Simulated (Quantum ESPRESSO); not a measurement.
# 2H-VS2, 1 layer: solver and mixing choices, part 4 of 5

Aim: which eigensolver and mixing brings 2H-VS2, 1 layer to self-consistency fastest, and whether the result stays the same.

Quantum ESPRESSO 7.5; plane-wave DFT, PBE, GBRV ultrasoft pseudopotentials.

So far. Step 5 (SCF with pw.x: david, TF mixing, beta 0.4, history 8): Counted from each run's own zero (the Fermi level), the vacuum level differs from the first run's by -1 meV. Step 6 (Self-consistent run: david, local-TF mixing, beta 0.7 …): Counted from each run's own zero (the Fermi level), the vacuum level differs from the first run's by -1 meV.

## Step 7: Self-consistent run: david, local-TF mixing, beta 0.2, history 8

File c5.in:

```
&control
  prefix = 'c5'
  outdir = './out'
  pseudo_dir = './pseudo'
  calculation = 'scf'
  tprnfor = .true.
/
&system
  ibrav = 0
  nat = 3
  ntyp = 2
  ecutwfc = 40
  ecutrho = 200
  occupations = 'smearing'
  smearing = 'fd'
  degauss = 0.004
  assume_isolated = 'esm'
  esm_bc = 'bc1'
  nspin = 2
  starting_magnetization(2) = 0.17
/
&electrons
  conv_thr = 1e-07
  mixing_beta = 0.2
  electron_maxstep = 80
  mixing_mode = 'local-TF'
  diagonalization = 'david'
  mixing_ndim = 8
/
ATOMIC_SPECIES
  S   32.0600  s_pbe_v1.4.uspp.F.UPF
  V   50.9415  v_pbe_v1.4.uspp.F.UPF
CELL_PARAMETERS angstrom
  3.17000000000000 0.00000000000000 0.00000000000000
  -1.58500000000000 2.74530052999667 0.00000000000000
  0.00000000000000 0.00000000000000 20.24849236826357
ATOMIC_POSITIONS crystal
  S   0.333333333333 0.666666666667 -0.080215660237
  V   0.000000000000 0.000000000000 0.000000000000
  S   0.333333333333 0.666666666667 0.080215660237
K_POINTS automatic
  12 12 1 0 0 0
```

On the command line:

```
> OMP_NUM_THREADS=1 mpirun -n 4 pw.x -nk 4 -in c5.in > c5.out
```

What it wrote:

```text
[banner, memory and clock lines left out]
Program PWSCF v.7.5 starts
[...]
Message from routine setup:
[...]
number of electrons       =        25.00
     number of Kohn-Sham states=           17
     kinetic-energy cutoff     =      40.0000  Ry
     charge density cutoff     =     200.0000  Ry
[...]
number of k points=    19  Fermi-Dirac smearing, width (Ry)=  0.0040
[...]
Dense  grid:    56891 G-vectors     FFT dimensions: (  27,  27, 180)
[...]
negative rho (up, down):  1.214E-03 8.635E-04
     Starting wfcs are   18 randomized atomic wfcs
[...]
negative rho (up, down):  1.089E-03 1.035E-03
[...]
estimated scf accuracy    <       0.11953660 Ry
     total magnetization       =     1.00 Bohr mag/cell
     absolute magnetization    =     1.58 Bohr mag/cell
[...]
negative rho (up, down):  9.124E-04 1.320E-03
[...]
estimated scf accuracy    <       0.07133352 Ry
     total magnetization       =     1.00 Bohr mag/cell
     absolute magnetization    =     1.58 Bohr mag/cell
[...]
negative rho (up, down):  3.883E-04 1.953E-03
[...]
estimated scf accuracy    <       0.04822166 Ry
     total magnetization       =     1.00 Bohr mag/cell
     absolute magnetization    =     1.54 Bohr mag/cell
[...]
negative rho (up, down):  3.826E-04 1.950E-03
[...]
estimated scf accuracy    <       0.01266200 Ry
     total magnetization       =     0.96 Bohr mag/cell
     absolute magnetization    =     1.29 Bohr mag/cell
[...]
negative rho (up, down):  4.412E-04 1.864E-03
[...]
estimated scf accuracy    <       0.01361628 Ry
     total magnetization       =     0.96 Bohr mag/cell
     absolute magnetization    =     1.31 Bohr mag/cell
[...]
negative rho (up, down):  5.799E-04 1.755E-03
[...]
estimated scf accuracy    <       0.01438800 Ry
     total magnetization       =     0.97 Bohr mag/cell
     absolute magnetization    =     1.35 Bohr mag/cell
[...]
negative rho (up, down):  6.077E-04 1.719E-03
[...]
estimated scf accuracy    <       0.01357979 Ry
     total magnetization       =     0.97 Bohr mag/cell
     absolute magnetization    =     1.29 Bohr mag/cell
[...]
negative rho (up, down):  5.901E-04 1.802E-03
[...]
estimated scf accuracy    <       0.01290652 Ry
     total magnetization       =     0.97 Bohr mag/cell
     absolute magnetization    =     1.30 Bohr mag/cell
[...]
negative rho (up, down):  5.826E-04 1.817E-03
[...]
estimated scf accuracy    <       0.00345844 Ry
     total magnetization       =     0.98 Bohr mag/cell
     absolute magnetization    =     1.33 Bohr mag/cell
[...]
negative rho (up, down):  6.618E-04 1.719E-03
[...]
estimated scf accuracy    <       0.00282772 Ry
     total magnetization       =     0.98 Bohr mag/cell
     absolute magnetization    =     1.32 Bohr mag/cell
[...]
negative rho (up, down):  2.295E-03 3.364E-03
[...]
estimated scf accuracy    <       0.00083211 Ry
     total magnetization       =     0.98 Bohr mag/cell
     absolute magnetization    =     1.30 Bohr mag/cell
[...]
negative rho (up, down):  1.902E-03 2.954E-03
[...]
estimated scf accuracy    <       0.00125657 Ry
     total magnetization       =     0.98 Bohr mag/cell
     absolute magnetization    =     1.31 Bohr mag/cell
[...]
negative rho (up, down):  9.319E-04 1.830E-03
[...]
estimated scf accuracy    <       0.00274398 Ry
     total magnetization       =     0.98 Bohr mag/cell
     absolute magnetization    =     1.33 Bohr mag/cell
[...]
negative rho (up, down):  8.581E-04 1.753E-03
[...]
estimated scf accuracy    <       0.00018512 Ry
     total magnetization       =     0.98 Bohr mag/cell
     absolute magnetization    =     1.30 Bohr mag/cell
[...]
negative rho (up, down):  7.650E-04 1.723E-03
[...]
estimated scf accuracy    <       0.00061240 Ry
     total magnetization       =     0.98 Bohr mag/cell
     absolute magnetization    =     1.29 Bohr mag/cell
[...]
negative rho (up, down):  8.989E-04 1.909E-03
[...]
estimated scf accuracy    <       0.00007887 Ry
     total magnetization       =     0.98 Bohr mag/cell
     absolute magnetization    =     1.30 Bohr mag/cell
[...]
negative rho (up, down):  8.618E-04 1.857E-03
[...]
estimated scf accuracy    <       0.00011982 Ry
     total magnetization       =     0.98 Bohr mag/cell
     absolute magnetization    =     1.30 Bohr mag/cell
[...]
negative rho (up, down):  8.215E-04 1.815E-03
[...]
estimated scf accuracy    <       0.00011148 Ry
     total magnetization       =     0.98 Bohr mag/cell
     absolute magnetization    =     1.30 Bohr mag/cell
[...]
negative rho (up, down):  8.313E-04 1.825E-03
[...]
estimated scf accuracy    <       0.00004909 Ry
     total magnetization       =     0.98 Bohr mag/cell
     absolute magnetization    =     1.30 Bohr mag/cell
[...]
negative rho (up, down):  8.308E-04 1.825E-03
[...]
estimated scf accuracy    <       0.00003438 Ry
     total magnetization       =     0.98 Bohr mag/cell
     absolute magnetization    =     1.30 Bohr mag/cell
[...]
negative rho (up, down):  8.199E-04 1.814E-03
[...]
estimated scf accuracy    <       0.00004233 Ry
     total magnetization       =     0.98 Bohr mag/cell
     absolute magnetization    =     1.30 Bohr mag/cell
[...]
negative rho (up, down):  7.785E-04 1.765E-03
[...]
estimated scf accuracy    <       0.00003336 Ry
     total magnetization       =     0.98 Bohr mag/cell
     absolute magnetization    =     1.30 Bohr mag/cell
[...]
negative rho (up, down):  8.234E-04 1.835E-03
[...]
estimated scf accuracy    <       0.00001178 Ry
     total magnetization       =     0.98 Bohr mag/cell
     absolute magnetization    =     1.30 Bohr mag/cell
[...]
negative rho (up, down):  8.187E-04 1.843E-03
[...]
estimated scf accuracy    <       0.00000936 Ry
     total magnetization       =     0.98 Bohr mag/cell
     absolute magnetization    =     1.30 Bohr mag/cell
[...]
negative rho (up, down):  8.209E-04 1.841E-03
[...]
estimated scf accuracy    <       0.00003962 Ry
     total magnetization       =     0.98 Bohr mag/cell
     absolute magnetization    =     1.30 Bohr mag/cell
[...]
negative rho (up, down):  8.025E-04 1.821E-03
[...]
estimated scf accuracy    <       0.00001956 Ry
     total magnetization       =     0.98 Bohr mag/cell
     absolute magnetization    =     1.30 Bohr mag/cell
[...]
negative rho (up, down):  8.066E-04 1.825E-03
[...]
estimated scf accuracy    <       0.00000570 Ry
     total magnetization       =     0.98 Bohr mag/cell
     absolute magnetization    =     1.30 Bohr mag/cell
[...]
negative rho (up, down):  7.920E-04 1.813E-03
[...]
estimated scf accuracy    <       0.00000977 Ry
     total magnetization       =     0.98 Bohr mag/cell
     absolute magnetization    =     1.30 Bohr mag/cell
[...]
negative rho (up, down):  7.862E-04 1.806E-03
[...]
estimated scf accuracy    <       0.00000760 Ry
     total magnetization       =     0.98 Bohr mag/cell
     absolute magnetization    =     1.30 Bohr mag/cell
[...]
negative rho (up, down):  8.001E-04 1.822E-03
[...]
estimated scf accuracy    <       0.00000121 Ry
     total magnetization       =     0.98 Bohr mag/cell
     absolute magnetization    =     1.30 Bohr mag/cell
[...]
negative rho (up, down):  8.180E-04 1.841E-03
[...]
estimated scf accuracy    <       0.00000029 Ry
     total magnetization       =     0.98 Bohr mag/cell
     absolute magnetization    =     1.30 Bohr mag/cell
[...]
negative rho (up, down):  8.160E-04 1.840E-03
[...]
estimated scf accuracy    <       0.00000084 Ry
     total magnetization       =     0.98 Bohr mag/cell
     absolute magnetization    =     1.30 Bohr mag/cell
[...]
negative rho (up, down):  8.083E-04 1.833E-03
[...]
estimated scf accuracy    <       0.00000030 Ry
     total magnetization       =     0.98 Bohr mag/cell
     absolute magnetization    =     1.30 Bohr mag/cell
[...]
negative rho (up, down):  7.944E-04 1.820E-03
[...]
estimated scf accuracy    <       0.00000020 Ry
     total magnetization       =     0.98 Bohr mag/cell
     absolute magnetization    =     1.30 Bohr mag/cell
[...]
negative rho (up, down):  7.972E-04 1.823E-03
[...]
estimated scf accuracy    <       0.00000027 Ry
     total magnetization       =     0.98 Bohr mag/cell
     absolute magnetization    =     1.30 Bohr mag/cell
[...]
negative rho (up, down):  7.971E-04 1.823E-03
[...]
the Fermi energy is    -5.9014 ev
!    total energy              =    -193.44696789 Ry
     estimated scf accuracy    <       0.00000002 Ry
     smearing contrib. (-TS)   =      -0.00029617 Ry
     internal energy E=F+TS    =    -193.44667172 Ry
[...]
one-electron contribution =     605.92813030 Ry
     hartree contribution      =    -306.99753588 Ry
     xc contribution           =     -36.37639532 Ry
     ewald contribution        =    -456.00087082 Ry
     total magnetization       =     0.98 Bohr mag/cell
     absolute magnetization    =     1.30 Bohr mag/cell
     convergence has been achieved in  36 iterations
     negative rho (up, down):  7.971E-04 1.823E-03
[...]
Total force =     0.100124     Total SCF correction =     0.000420
[...]
```

Wall time 78 s (4 MPI ranks of Arm Neoverse V1, shared host); peak memory 0.57 GiB.

Read from the output:

| Property | Result |
| --- | --- |
| Fermi energy | -5.901 eV |
| site moments | -0.0615, 0.8989, -0.0615 μB |
| vacuum line at the lower end of the cell, over the Fermi level | 5.901 eV |
| vacuum line at the upper end of the cell, over the Fermi level | 5.901 eV |

The program's own clock; routines nest. Time by routine:

| routine | wall time (s) | calls |
| --- | --- | --- |
| PWSCF | 77.04 | 1 |
| electrons | 75.38 | 1 |
| c_bands | 44.57 | 37 |
| cegterg | 38.88 | 370 |
| h_psi | 29.87 | 1699 |
| fftw | 26.17 | 40058 |
| vloc_psi | 24.83 | 1699 |
| sum_band | 13.08 | 37 |
| mix_rho | 9.01 | 37 |
| ffts | 5.02 | 4193 |
| newd | 4.59 | 37 |
| v_of_rho | 3.96 | 37 |
| calbec | 3.33 | 2109 |
| add_vuspsi | 2.49 | 1699 |

Counted from each run's own zero (the Fermi level), the vacuum level differs from the first run's by -1 meV.

## Step 8: Self-consistent run: david, local-TF mixing, beta 0.4, history 4

c6.in, as its differences from the input of step 7:

```diff
@@ -1,3 +1,3 @@
 &control
-  prefix = 'c5'
+  prefix = 'c6'
   outdir = './out'
@@ -23,3 +23,3 @@
   conv_thr = 1e-07
-  mixing_beta = 0.2
+  mixing_beta = 0.4
   electron_maxstep = 80
@@ -27,3 +27,3 @@
   diagonalization = 'david'
-  mixing_ndim = 8
+  mixing_ndim = 4
 /
```

On the command line:

```
> OMP_NUM_THREADS=1 mpirun -n 4 pw.x -nk 4 -in c6.in > c6.out
```

What it wrote:

```text
[banner, memory and clock lines left out]
Program PWSCF v.7.5 starts
[...]
Message from routine setup:
[...]
number of electrons       =        25.00
     number of Kohn-Sham states=           17
     kinetic-energy cutoff     =      40.0000  Ry
     charge density cutoff     =     200.0000  Ry
[...]
number of k points=    19  Fermi-Dirac smearing, width (Ry)=  0.0040
[...]
Dense  grid:    56891 G-vectors     FFT dimensions: (  27,  27, 180)
[...]
negative rho (up, down):  1.214E-03 8.635E-04
     Starting wfcs are   18 randomized atomic wfcs
[...]
negative rho (up, down):  9.856E-04 1.227E-03
[...]
estimated scf accuracy    <       0.11953660 Ry
     total magnetization       =     1.00 Bohr mag/cell
     absolute magnetization    =     1.58 Bohr mag/cell
[...]
negative rho (up, down):  8.287E-04 1.425E-03
[...]
estimated scf accuracy    <       0.05545347 Ry
     total magnetization       =     1.00 Bohr mag/cell
     absolute magnetization    =     1.57 Bohr mag/cell
[...]
negative rho (up, down):  4.660E-04 1.919E-03
[...]
estimated scf accuracy    <       0.03960466 Ry
     total magnetization       =     0.99 Bohr mag/cell
     absolute magnetization    =     1.51 Bohr mag/cell
[...]
negative rho (up, down):  6.944E-04 1.683E-03
[...]
estimated scf accuracy    <       0.00720101 Ry
     total magnetization       =     0.97 Bohr mag/cell
     absolute magnetization    =     1.31 Bohr mag/cell
[...]
negative rho (up, down):  7.171E-04 1.661E-03
[...]
estimated scf accuracy    <       0.00264955 Ry
     total magnetization       =     0.98 Bohr mag/cell
     absolute magnetization    =     1.31 Bohr mag/cell
[...]
negative rho (up, down):  7.154E-04 1.676E-03
[...]
estimated scf accuracy    <       0.00215656 Ry
     total magnetization       =     0.98 Bohr mag/cell
     absolute magnetization    =     1.32 Bohr mag/cell
[...]
negative rho (up, down):  7.257E-04 1.673E-03
[...]
estimated scf accuracy    <       0.00124479 Ry
     total magnetization       =     0.98 Bohr mag/cell
     absolute magnetization    =     1.31 Bohr mag/cell
[...]
negative rho (up, down):  7.720E-04 1.635E-03
[...]
estimated scf accuracy    <       0.00095866 Ry
     total magnetization       =     0.98 Bohr mag/cell
     absolute magnetization    =     1.31 Bohr mag/cell
[...]
negative rho (up, down):  7.404E-04 1.662E-03
[...]
estimated scf accuracy    <       0.00051025 Ry
     total magnetization       =     0.98 Bohr mag/cell
     absolute magnetization    =     1.29 Bohr mag/cell
[...]
negative rho (up, down):  6.761E-04 1.720E-03
[...]
estimated scf accuracy    <       0.00080946 Ry
     total magnetization       =     0.98 Bohr mag/cell
     absolute magnetization    =     1.28 Bohr mag/cell
[...]
negative rho (up, down):  8.277E-04 1.926E-03
[...]
estimated scf accuracy    <       0.00026635 Ry
     total magnetization       =     0.98 Bohr mag/cell
     absolute magnetization    =     1.30 Bohr mag/cell
[...]
negative rho (up, down):  1.215E-03 2.265E-03
[...]
estimated scf accuracy    <       0.00027346 Ry
     total magnetization       =     0.98 Bohr mag/cell
     absolute magnetization    =     1.31 Bohr mag/cell
[...]
negative rho (up, down):  1.363E-03 2.341E-03
[...]
estimated scf accuracy    <       0.00008600 Ry
     total magnetization       =     0.98 Bohr mag/cell
     absolute magnetization    =     1.30 Bohr mag/cell
[...]
negative rho (up, down):  1.323E-03 2.344E-03
[...]
estimated scf accuracy    <       0.00015097 Ry
     total magnetization       =     0.98 Bohr mag/cell
     absolute magnetization    =     1.29 Bohr mag/cell
[...]
negative rho (up, down):  9.610E-04 1.955E-03
[...]
estimated scf accuracy    <       0.00001077 Ry
     total magnetization       =     0.98 Bohr mag/cell
     absolute magnetization    =     1.30 Bohr mag/cell
[...]
negative rho (up, down):  8.857E-04 1.886E-03
[...]
estimated scf accuracy    <       0.00000354 Ry
     total magnetization       =     0.98 Bohr mag/cell
     absolute magnetization    =     1.30 Bohr mag/cell
[...]
negative rho (up, down):  7.969E-04 1.813E-03
[...]
estimated scf accuracy    <       0.00000192 Ry
     total magnetization       =     0.98 Bohr mag/cell
     absolute magnetization    =     1.30 Bohr mag/cell
[...]
negative rho (up, down):  7.969E-04 1.823E-03
[...]
estimated scf accuracy    <       0.00000121 Ry
     total magnetization       =     0.98 Bohr mag/cell
     absolute magnetization    =     1.30 Bohr mag/cell
[...]
negative rho (up, down):  7.886E-04 1.815E-03
[...]
estimated scf accuracy    <       0.00000035 Ry
     total magnetization       =     0.98 Bohr mag/cell
     absolute magnetization    =     1.30 Bohr mag/cell
[...]
negative rho (up, down):  7.896E-04 1.814E-03
[...]
estimated scf accuracy    <       0.00000017 Ry
     total magnetization       =     0.98 Bohr mag/cell
     absolute magnetization    =     1.30 Bohr mag/cell
[...]
negative rho (up, down):  7.971E-04 1.823E-03
[...]
the Fermi energy is    -5.9027 ev
!    total energy              =    -193.44696789 Ry
     estimated scf accuracy    <       0.00000002 Ry
     smearing contrib. (-TS)   =      -0.00029606 Ry
     internal energy E=F+TS    =    -193.44667183 Ry
[...]
one-electron contribution =     605.92235404 Ry
     hartree contribution      =    -306.99179358 Ry
     xc contribution           =     -36.37636147 Ry
     ewald contribution        =    -456.00087082 Ry
     total magnetization       =     0.98 Bohr mag/cell
     absolute magnetization    =     1.30 Bohr mag/cell
     convergence has been achieved in  21 iterations
     negative rho (up, down):  7.971E-04 1.823E-03
[...]
Total force =     0.100601     Total SCF correction =     0.000187
[...]
```

Wall time 49 s (4 MPI ranks); peak memory 0.55 GiB; 3.3 min of CPU time.

This step gave:

| Quantity | Value |
| --- | --- |
| Fermi energy | -5.903 eV |
| vacuum line at the lower end of the cell, over the Fermi level | 5.903 eV |
| vacuum line at the upper end of the cell, over the Fermi level | 5.903 eV |

The program's own clock; routines nest. Time by routine:

| routine | wall time (s) | calls |
| --- | --- | --- |
| PWSCF | 48.78 | 1 |
| electrons | 47.11 | 1 |
| c_bands | 29.37 | 22 |
| cegterg | 25.36 | 220 |
| h_psi | 19.36 | 1231 |
| fftw | 16.67 | 25440 |
| vloc_psi | 16.04 | 1231 |
| sum_band | 7.74 | 22 |
| mix_rho | 4.9 | 22 |
| ffts | 2.69 | 2230 |
| v_of_rho | 2.64 | 22 |
| newd | 2.46 | 22 |
| calbec | 2.16 | 1491 |
| add_vuspsi | 1.65 | 1231 |

Counted from each run's own zero (the Fermi level), the vacuum level differs from the first run's by +0 meV.

[end of part 4 of 5]

[Logs are printed without paths, hosts, clocks, repeated set-up lines and the standing remarks that a program may print on its own settings, such as how far it seeks lower states.]

[Hosts, paths, dates, database ids (printed as entryN), source tags and the programs' standing remarks are cut or masked in the printed files.]

[Maps of the electrostatic potential energy from the unnamed code leave out the sawtooth potential of an applied field or a dipole correction, so their vacuum need not be flat; planar profiles and work functions include it.]
